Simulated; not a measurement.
# 1T-CaCl2 monolayer in a perpendicular field, part 2 of 2

Wanted: the out-of-plane response of the 1T-CaCl2 monolayer. A positive field points along +c.

Plane-wave DFT, PBE-D3(BJ), built-in PAW (set soft_1); PAW set soft_1.

So far. Step 2 (Relaxation): The lattice constant a goes from 3.762 to 4.071 Å.

## Step 3: Single point, field 0

A sawtooth potential applies the field, turning back in the middle of the vacuum. With the dipole correction the typed value is the field outside the slab. The induced dipole is small, so the SCF threshold is tight.

The cell differs from the one that the last finished run ended in (c 37.447 → 20.839 Å).

The input, input.yaml:

```yaml
crystal:
  lattice:
    - [4.0712261224, 0.0, 0.0]
    - [-2.0356130612, 3.5257852466, 0.0]
    - [0.0, 0.0, 20.8390894018]
  atoms:
    - { symbol: Cl, position: [0.6666666667, 0.3333333333, 0.4318806751] }
    - { symbol: Ca, position: [0.0, 0.0, 0.5] }
    - { symbol: Cl, position: [0.3333333333, 0.6666666667, 0.5681193249] }
kpoints:
  mp_grid: { grid: [12, 12, 1] }
  band_path:
    path: [[0, 0, 0], [0.5, 0, 0], [0.33333333, 0.33333333, 0], [0, 0, 0]]
    npoints: 16
hamiltonian:
  xc: pbe
  dispersion: d3bj
  pseudopotentials: { kind: paw, paw: { folder: soft_1 } }
scf:
  occupations: { method: fermi_dirac, width: 0.02585 }
  convergence: { dr2_threshold: 1.0e-10 }
efield:
  axis: 3
  dipole_correction: true
  ramp_position: 0.97
  ramp_width: 0.06
  amplitude: 0
output:
  dos: { projected: true, e_range: [-6, 5] }
  write_potential: true
  write_density: true
  volumetric_format: npy
  elf: true
```

On the command line:

```sh
dft run input.yaml --threads 2 --pin off --max-ram 3072MiB --backend cpu --events-out ev --progress --plain --runs-dir out
```

Numbers of over 12 decimals in the logs are rounded to 6 here.

Output:

```text
[...]
Crystal: 3 atoms, lattice volume = 299.130 Å³
Basis set: ecut = 420 eV, 5841 PW (Γ)
Bands: 16, of which v1, the nominal top of the filled ones, is band 12 counted from 1 (11 counted from 0)
Symmetry: 6 space group operations
k-points: 19 of 144 (time reversal used)
[...]
SCF iter   1: F=—  HF=-3983.764986 eV  |F-HF|=—  |Δ(HF+E_count)|=         —  Δρ=1.43e-2  dr2=1.12e0  ethr=3.10e-3  p=0.000 e·Å  D=3.46e-15 V/Å  ΔV_dip=-0.00 eV  dr2_dipole=1.46e-8  V_vac-E_F(+/−)=6.66/6.65 eV  ⟨swp⟩=14.3  Hψ=3017  notcnv=0
efield: sawtooth ramp at fractional position 0.9700 (set: `efield.ramp_position`, or a place that a band, a saddle search or an elastic batch's reference lends), width 0.0600; the density the first Hamiltonian is built on has a dipole p = 0.000 e·Å; the dipole correction subtracts the counter field D = 3.46e-15 V/Å, which shifts the + side's vacuum level by -0.00 eV against the − side's; the planar-averaged density in the ramp window peaks in size at 1.9e-7 e/Å³
[...]
SCF iter   2: F=—  HF=-3983.482734 eV  |F-HF|=—  |Δ(HF+E_count)|=   2.82e-1  Δρ=5.76e-3  dr2=6.99e-2  ethr=3.10e-3  p=-0.000 e·Å  D=-6.65e-5 V/Å  ΔV_dip=0.00 eV  dr2_dipole=5.04e-8  V_vac-E_F(+/−)=5.47/5.47 eV  ⟨swp⟩=2.6  Hψ=686  notcnv=0
[...]
SCF iter  11: F=-3983.508706 eV  HF=-3983.508706 eV  |F-HF|=9.09e-13  |Δ(HF+E_count)|=  1.72e-10  Δρ=1.45e-7  dr2=3.67e-11  ethr=1.00e-12  p=-0.000 e·Å  D=-2.64e-7 V/Å  ΔV_dip=0.00 eV  dr2_dipole=1.20e-13  V_vac-E_F(+/−)=5.30/5.30 eV  ⟨swp⟩=3.8  Hψ=834  notcnv=0
SCF 1 converged in 11 iterations: F = -3983.508706 eV  dr2 = 3.67e-11
[...]
NSCF: frozen V_eff on 49 k-points
efield: sawtooth ramp at fractional position 0.9700 (kept from the solve that this one continues, or follows in the run), width 0.0600; the density the first Hamiltonian is built on has a dipole p = -0.000 e·Å; the dipole correction subtracts the counter field D = -2.64e-7 V/Å, which shifts the + side's vacuum level by +0.00 eV against the − side's; the planar-averaged density in the ramp window peaks in size at 2.3e-7 e/Å³
WARN: The output density's exchange-correlation potential varies sharply where the density is thin. Do not read a vacuum level from v_tot or v_xc, or from such a field of the output density. On a cell that repeats whose density bears no net charge and no dipole along the vacuum's axis use v_es (v_loc + v_h of the components); under efield.dipole_correction with no amplitude use v_es + v_field, which holds any externa [...]
SCF converged after 11 iterations
Free energy (F): -3983.508706 eV
[...]
Internal energy: -3983.508706 eV  (E = F + TS)
E sigma→0 (E₀):  -3983.508706 eV
Fermi energy:    -2.603618 eV
Dipole field:    D = 0.000000 V/Å  (p = 0.000000 e·Å, saw-weighted, corrected)
Work function:   Φ+ = 5.2989 eV   Φ− = 5.2989 eV
Levels:          The Fermi level and band energies are counted from a zero that moves with the ramp; work functions are not
[...]
--- Band table (eV; the first three rows and the last of 19) ---
  k-point 0: bands = [... 8 lower, -6.3894, -5.6452, -5.6097, -5.6097, 0.6821, 0.9885, 0.9885, 1.5840]
  k-point 1: bands = [... 8 lower, -6.3821, -5.7221, -5.6418, -5.5969, 0.8196, 0.9526, 1.0643, 1.5933]
  k-point 2: bands = [... 8 lower, -6.3612, -5.9844, -5.7279, -5.5322, 0.7314, 1.2718, 1.3087, 1.6192]
  k-point 18: bands = [... 8 lower, -6.8433, -6.1593, -5.9756, -5.9756, 1.2469, 1.4431, 1.4431, 2.6632]
```

Elapsed: 9.7 s, on 2 threads of Arm Neoverse V1, shared host; peak memory 0.47 GiB; 19 s of CPU time.

Numbers from this step:

```yaml
dipole_along_the_normal: 1.95e-7 e·Å
gap_along_the_path: 5.792 eV
smallest_direct_gap_along_the_path: 6.053 eV
ionisation_energy_upper_face: 8.216 eV
electron_affinity_upper_face: 2.424 eV
gap_the_smaller_of_path_and_mesh: 5.792 eV
```

Running mean over a fixed 2.7 Å (it still follows the layers) of the planar mean; the ramp of the sawtooth is left out. Electron's electrostatic potential energy less the Fermi level against z:

z (Å), electron's electrostatic potential energy less the Fermi level (eV) and a bar from the least value:
```
      3.0       5.30 ##############################
      3.5       5.30 ##############################
      4.0       5.30 ##############################
      4.5       5.30 ##############################
      5.0       5.30 ##############################
      5.5       5.30 ##############################
      6.0       5.28 ##############################
      6.5       5.22 ##############################
      7.0       4.84 #############################
      7.5       3.59 #########################
      8.0       1.87 ####################
      8.5       0.21 ###############
      9.0      -1.88 #########
      9.5      -3.94 ###
     10.0      -4.84 
     10.5      -4.99 
     11.0      -4.68 #
     11.5      -3.37 #####
     12.0      -1.14 ###########
     12.5       0.75 #################
     13.0       2.43 ######################
     13.5       4.08 ##########################
     14.0       5.04 #############################
     14.5       5.25 ##############################
     15.0       5.29 ##############################
     15.5       5.30 ##############################
     16.0       5.30 ##############################
     16.5       5.30 ##############################
     17.0       5.30 ##############################
     17.5       5.30 ##############################
```

The density of states has structure finer than the step of the table below, so its rows give means over 0.25 eV, whole bins alone (the curve runs from -6 to 3.87 eV). Peaks (eV: height): -4.350: 12.6, -4.240: 20.5, -3.770: 15.8, -3.630: 15.0, -3.570: 34.9, -3.410: 15.0, -3.300: 9.66.

Density of states against energy, zero at the Fermi level of the run, which the smearing sets inside the gap; means over each step:

```csv
energy (eV),density of states (states/eV a cell)
-5.00,0
-4.75,1.36
-4.50,5.38
-4.25,6.32
-4.00,2.62
-3.75,7.07
-3.50,12.5
-3.25,6.74
-3.00,4.79
-2.75,0
-2.50,0
-2.25,0
-2.00,0
-1.75,0
-1.50,0
-1.25,0
-1.00,0
-0.75,0
-0.50,0
-0.25,0
0.00,0
0.25,0
0.50,0
0.75,0
1.00,0
1.25,0
1.50,0
1.75,0
2.00,0
2.25,0
2.50,0
2.75,0.0112
3.00,2.05
3.25,3.31
3.50,2.64
```

Projected DOS per atom over height of the atomic layer and energy from the Fermi level. Layers: Cl Ca Cl from below.

Values in states/eV, 22 rows by 3 columns, each cell a mean:
```
0.03 0.14 0.03
0.04 0.14 0.04
0.00 0.01 0.00
0.00 0.00 0.00
0.00 0.00 0.00
0.00 0.00 0.00
0.00 0.00 0.00
0.00 0.00 0.00
0.00 0.00 0.00
0.00 0.00 0.00
0.00 0.00 0.00
0.00 0.00 0.00
0.00 0.00 0.00
0.00 0.00 0.00
0.00 0.00 0.00
2.83 0.02 2.83
4.62 0.05 4.62
2.03 0.04 2.03
3.06 0.38 3.06
0.25 0.06 0.25
0.00 0.00 0.00
0.00 0.00 0.00
```
Columns: height of the atomic layer (Å) from 9 to 11.8; rows upwards: energy from the Fermi level (eV) from -5.96 to 3.85.

The electronic bands at the labelled points (eV, zero at the Fermi level of the run, which the smearing sets inside the gap):

```csv
point,band 9,band 10,band 11,band 12,band 13,band 14,band 15,band 16
Γ,-3.79,-3.04,-3.01,-3.01,3.29,3.59,3.59,4.19
halfway,-3.73,-3.60,-3.24,-2.94,3.17,4.16,4.19,4.38
M,-3.60,-3.53,-3.38,-3.32,2.88,4.46,4.75,5.35
halfway,-3.82,-3.60,-3.34,-3.34,3.24,4.29,4.42,5.20
K,-4.24,-3.56,-3.37,-3.37,3.85,4.05,4.05,5.27
halfway,-3.78,-3.64,-3.34,-2.96,3.43,3.71,4.50,4.63
Γ,-3.79,-3.04,-3.01,-3.01,3.29,3.59,3.59,4.19
```

The electronic bands as a text plot (rows in eV, shown from -4.8 to 4.2 only):

```
    4.0 |+     +++++                 ++++++++            +++    +
    3.6 |++++++                      +++  +++++++++++++++++++++++
    3.3 |++++++++++++             +++               ++++++   ++++
    2.9 |            +++++++++++++
    2.5 |
    2.1 |
    1.8 |
    1.4 |
    1.0 |
    0.6 |
    0.3 |
   -0.1 |
   -0.5 |
   -0.8 |
   -1.2 |
   -1.6 |
   -2.0 |
   -2.3 |
   -2.7 |
   -3.1 |*******************                 ********************
   -3.5 |      *********************************************
   -3.8 |****************        *****         ******************
   -4.2 |      *********************************************
   -4.6 |******     ********************    ********        *****
         Γ                   M           K                      Γ
```

ELF in the ca plane at fractional y = 0.000, with atoms of Ca within 0.2 Å of it. It is the smooth field of the valence electrons, not physical close to the nuclei.

Values, 6 rows by 16 columns, each cell a mean:
```
0.00 0.00 0.00 0.00 0.00 0.00 0.02 0.09 0.75 0.62 0.04 0.01 0.00 0.00 0.00 0.00
0.00 0.00 0.00 0.00 0.00 0.02 0.23 0.35 0.20 0.19 0.38 0.16 0.01 0.00 0.00 0.00
0.00 0.00 0.00 0.00 0.00 0.08 0.48 0.72 0.25 0.39 0.72 0.37 0.04 0.00 0.00 0.00
0.00 0.00 0.00 0.00 0.00 0.06 0.44 0.67 0.20 0.32 0.68 0.33 0.03 0.00 0.00 0.00
0.00 0.00 0.00 0.00 0.00 0.01 0.14 0.20 0.35 0.27 0.23 0.09 0.01 0.00 0.00 0.00
0.00 0.00 0.00 0.00 0.00 0.00 0.01 0.10 0.79 0.69 0.03 0.01 0.00 0.00 0.00 0.00
```
Columns run along c (16.0 Å, from fractional 0.08 to 0.85 of the cell), rows up along a (4.1 Å). Atoms in or near the plane, at fractional coordinates: Ca at (0.50, 0.00).

Electrostatic potential energy in the ca plane at fractional y = 0.000, with atoms of Ca within 0.2 Å of it. With pseudopotentials it is smooth inside the atoms' cores, unlike the true potential.

Ten even steps from '0' (-26 eV) to '9' (3 eV), each cell a mean:
```
99999999999999999998851000168999999999999999
99999999999999999999874001478999999999999999
99999999999999999999887545788999999999999999
99999999999999999999888778889999999999999999
99999999999999999999888888888999999999999999
99999999999999999999888888888999999999999999
99999999999999999999888888888999999999999999
99999999999999999999887767789999999999999999
99999999999999999999875313678999999999999999
99999999999999999999862000268999999999999999
99999999999999999998750000158999999999999999
```
Columns run along c (16.0 Å, from fractional 0.08 to 0.85 of the cell; values clipped at the 3rd and 97th percentile), rows up along a (4.1 Å). Atoms in or near the plane, at fractional coordinates: Ca at (0.50, 0.00).

Valence density in the ca plane at fractional y = 0.000, with atoms of Ca within 0.2 Å of it. It is the smooth field of the valence electrons, not physical close to the nuclei.

Ten steps, logarithmic in the rise over the least value, from '0' (0.0 e/Å³) to '9' (6.5 e/Å³), each cell a mean:
```
00000000000000000000036998620000000000000000
00000000000000000000124676421000000000000000
00000000000000000001122343211100000000000000
00000000000000000012222111222210000000000000
00000000000000000112332111233210000000000000
00000000000000000123332111233210000000000000
00000000000000000012322111222210000000000000
00000000000000000011222222222110000000000000
00000000000000000001113565311100000000000000
00000000000000000000125888520000000000000000
00000000000000000000037999630000000000000000
```
Columns run along c (16.0 Å, from fractional 0.08 to 0.85 of the cell), rows up along a (4.1 Å). Atoms in or near the plane, at fractional coordinates: Ca at (0.50, 0.00).

The gap is 5.79 eV, with the valence edge 8.22 eV and the conduction edge 2.42 eV under the upper vacuum level.

## Step 4: Single point, field 0.1 V/Å

input.yaml: that of step 3 with these lines changed.

```diff
@@ -24,7 +24,6 @@
   dipole_correction: true
-  ramp_position: 0.97
-  ramp_width: 0.06
-  amplitude: 0
+  ramp_position: 0.9386
+  ramp_width: 0.1228
+  amplitude: 0.1
 output:
-  dos: { projected: true, e_range: [-6, 5] }
   write_potential: true
@@ -32,2 +31 @@
   volumetric_format: npy
-  elf: true
```

Output:

```text
[...]
Crystal: 3 atoms, lattice volume = 299.130 Å³
Basis set: ecut = 420 eV, 5841 PW (Γ)
Bands: 16, of which v1, the nominal top of the filled ones, is band 12 counted from 1 (11 counted from 0)
Symmetry: 6 space group operations
k-points: 19 of 144 (time reversal used)
[...]
--- Band table (eV; the first three rows and the last of 19) ---
  k-point 0: bands = [... 8 lower, -6.3916, -5.6444, -5.6083, -5.6083, 0.6745, 0.9882, 0.9882, 1.5662]
  k-point 1: bands = [... 8 lower, -6.3844, -5.7207, -5.6402, -5.5960, 0.8130, 0.9503, 1.0640, 1.5750]
  k-point 2: bands = [... 8 lower, -6.3638, -5.9824, -5.7259, -5.5315, 0.7305, 1.2715, 1.2985, 1.6017]
  k-point 18: bands = [... 8 lower, -6.8189, -6.1576, -6.0036, -5.9463, 1.2463, 1.4403, 1.4452, 2.6590]
[key lines of the parts left out:]
SCF converged after 11 iterations
Free energy (F): -3983.510144 eV
Fermi energy:    -2.603445 eV
Dipole field:    D = 0.017399 V/Å  (p = 0.028763 e·Å, saw-weighted, corrected)
```

Elapsed: 9.7 s, on 2 threads; peak memory 0.43 GiB; 19 s of CPU time.

The dipole is 0.0288 e·Å, and the gap 5.791 eV.

## Step 5: Atoms held, field -0.1 V/Å

input.yaml: that of step 4 with these lines changed.

```diff
@@ -26,3 +26,3 @@
   ramp_width: 0.1228
-  amplitude: 0.1
+  amplitude: -0.1
 output:
```

Output:

```text
[...]
Crystal: 3 atoms, lattice volume = 299.130 Å³
Basis set: ecut = 420 eV, 5841 PW (Γ)
Bands: 16, of which v1, the nominal top of the filled ones, is band 12 counted from 1 (11 counted from 0)
Symmetry: 6 space group operations
k-points: 19 of 144 (time reversal used)
[...]
--- Band table (eV; the first three rows and the last of 19) ---
  k-point 0: bands = [... 8 lower, -6.3916, -5.6444, -5.6083, -5.6083, 0.6745, 0.9882, 0.9882, 1.5662]
  k-point 1: bands = [... 8 lower, -6.3844, -5.7207, -5.6402, -5.5960, 0.8130, 0.9503, 1.0640, 1.5750]
  k-point 2: bands = [... 8 lower, -6.3638, -5.9824, -5.7259, -5.5315, 0.7305, 1.2715, 1.2985, 1.6017]
  k-point 18: bands = [... 8 lower, -6.8189, -6.1576, -6.0036, -5.9463, 1.2463, 1.4403, 1.4452, 2.6590]
[key lines of the parts left out:]
SCF converged after 11 iterations
Free energy (F): -3983.510144 eV
Fermi energy:    -2.603445 eV
Dipole field:    D = -0.017399 V/Å  (p = -0.028763 e·Å, saw-weighted, corrected)
```

It took 9.7 s on 2 threads; peak memory 0.43 GiB.

The dipole is -0.0288 e·Å, and the gap 5.791 eV.

## Step 6: Response, atoms held

This step: plane-wave DFT, PBE-D3(BJ), built-in PAW (set soft_1); response to a field along the normal, atoms held; PAW set soft_1.

The dipoles give the slope, and the difference of two potentials shows where the field is screened.

This step gave:

```
equivalent conductor thickness p/(ε₀AE) : 3.626 Å
distance between the outer atoms        : 2.839 Å
```

Dipole of the cell against applied field:

```csv
applied field (V/Å),dipole of the cell (e·Å)
-0.1000,-0.0288
0.0000,1.9e-7
0.1000,0.0288
```

Local field over the applied field, running mean. From the potentials at -0.1 and 0.1 V/Å; running mean over 2.5 Å. Table of local field over applied field by z:

```csv
z (Å),local field over applied field
4.05,1.000
4.49,1.000
4.92,0.999
5.35,0.997
5.79,0.992
6.22,0.976
6.66,0.939
7.09,0.864
7.53,0.751
7.96,0.622
8.39,0.496
8.83,0.394
9.26,0.326
9.70,0.297
10.13,0.289
10.71,0.289
11.14,0.297
11.58,0.326
12.01,0.394
12.45,0.496
12.88,0.622
13.31,0.751
13.75,0.864
14.18,0.939
14.62,0.976
15.05,0.992
15.48,0.997
15.92,0.999
16.35,1.000
16.79,1.000
```

Electrons, planar mean, per unit field. Induced electron density against z:

```csv
z (Å),induced electron density (e/Å³ per V/Å)
4.05,2.8e-7
4.34,6.3e-7
4.78,2.1e-6
5.07,4.6e-6
5.50,1.5e-5
5.79,3.2e-5
6.08,6.8e-5
6.51,2.0e-4
6.80,3.9e-4
7.09,7.3e-4
7.53,0.00170
7.81,0.00264
8.25,0.00329
8.54,0.00224
8.83,0.00101
9.26,4.5e-6
9.55,-7.5e-4
9.84,-0.00110
10.27,-3.3e-4
10.56,3.3e-4
11.00,0.00110
11.29,7.5e-4
11.58,-4.5e-6
12.01,-0.00101
12.30,-0.00224
12.59,-0.00329
13.02,-0.00264
13.31,-0.00170
13.75,-7.3e-4
14.04,-3.9e-4
14.33,-2.0e-4
14.76,-6.8e-5
15.05,-3.2e-5
15.34,-1.5e-5
15.77,-4.6e-6
16.06,-2.1e-6
16.50,-6.3e-7
16.79,-2.8e-7
```

The smaller of the gaps on the path and on the k-mesh, counted as 0 under 0.03 eV; in a wide-gap layer a fall can come from a state in the tilted vacuum. The gap stays at 5.79 eV for applied field from -0.1 to 0.1 V/Å.

By hand: between -0.1 and 0.1 V/Å the dipole changes by 0.05753 e·Å, a slope of 0.2876 e·Å²/V. A perfect conductor of thickness t has p = ε₀AEt, so t = 180.95 × 0.2876 / 14.354 = 3.63 Å (e/ε₀ = 180.95 V·Å, A in Å²).

The induced dipole is that of a conductor 3.63 Å thick.

## Step 7: Summary of results

| Item | Value |
| --- | --- |
| gap without field | 5.79 eV |
| ionisation energy, upper face | 8.22 eV |
| electron affinity, upper face | 2.42 eV |
| equivalent conductor thickness, atoms held | 3.63 Å |

The induced dipole equals that of a perfect conductor 3.63 Å thick, while the outer atoms lie 2.84 Å apart; an out-of-plane ε follows only once a thickness t is chosen, by 1 − 1/ε = 3.63 Å / t. The gap stays within 0.01 eV of 5.79 eV over the fields run, up to 0.1 V/Å in size. Semilocal functionals give gaps that are too small, and excitons are not included.

[Logs are printed without paths, hosts, clocks, repeated set-up lines and the standing remarks that a program may print on its own settings, such as how far it seeks lower states.]

[Hosts, paths, dates, database ids (printed as entryN), source tags and the programs' standing remarks are cut or masked in the printed files.]

[Maps of the electrostatic potential energy from the program leave out the sawtooth potential of an applied field or a dipole correction, so their vacuum need not be flat; planar profiles and work functions include it.]
